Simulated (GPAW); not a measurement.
Two runs on InSe (GaSe-type monolayer).

The cell holds 4 atoms: 2 In and 2 Se. Its edges and angles: a = 4.068 Å, b = 4.068 Å, c = 16.000 Å, α = 90.0°, β = 90.0°, γ = 120.0°. Vacuum lies along c.

```xyz
4
Lattice="4.0679 0.0000 0.0000 -2.0340 3.5229 0.0000 0.0000 0.0000 16.0000" Properties=species:S:1:pos:R:3
In    0.0000    2.3486    9.4086
In    0.0000    2.3486    6.5914
Se    2.0340    1.1743   10.6886
Se    2.0340    1.1743    5.3114
```

The structure was relaxed with PBE. The runs that relaxed it are not among those shown.

The first (GPAW, one-shot HSE06 on PBE, PAW, 6×6×1 mesh, static) moved the gap on the mesh from 1.46 eV to 2.12 eV.

Q: What gap does the second give (GPAW, one-shot Hartree-Fock on PBE, PAW, 6×6×1 mesh, static)?

6.68 eV, that is +4.57 eV from the first. Without screening, exchange opens the gap far too much.

Wall times in the study that this comes from, which may hold more runs than are used here (GPAW, InSe, 4 atoms, cutoff 450 eV), all on 4 MPI ranks of Arm Neoverse V2, shared host:

| run | level | k-mesh | wall time |
| --- | --- | --- | --- |
| SCF | PBE | 9×9×1 | 8.6 s |
| hybrid levels | HSE06 on PBE | 6×6×1 | 4.2 s |
| hybrid levels | Hartree-Fock on PBE | 6×6×1 | 5.2 s |

Each time is that of one step. Some steps read the files of earlier runs, which need not all be listed here.

[Paths, hosts, dates, memory and timing lines, banners, echoed tables and standing remarks are left out of the program output.]

[Logs are printed without paths, hosts, clocks, repeated set-up lines and the standing remarks that a program may print on its own settings, such as how far it seeks lower states.]

[Runs of the session that timed out or met a known fault of the program may be left out.]

[Hosts, paths, dates, database ids (printed as entryN), source tags and the programs' standing remarks are cut or masked in the printed files.]
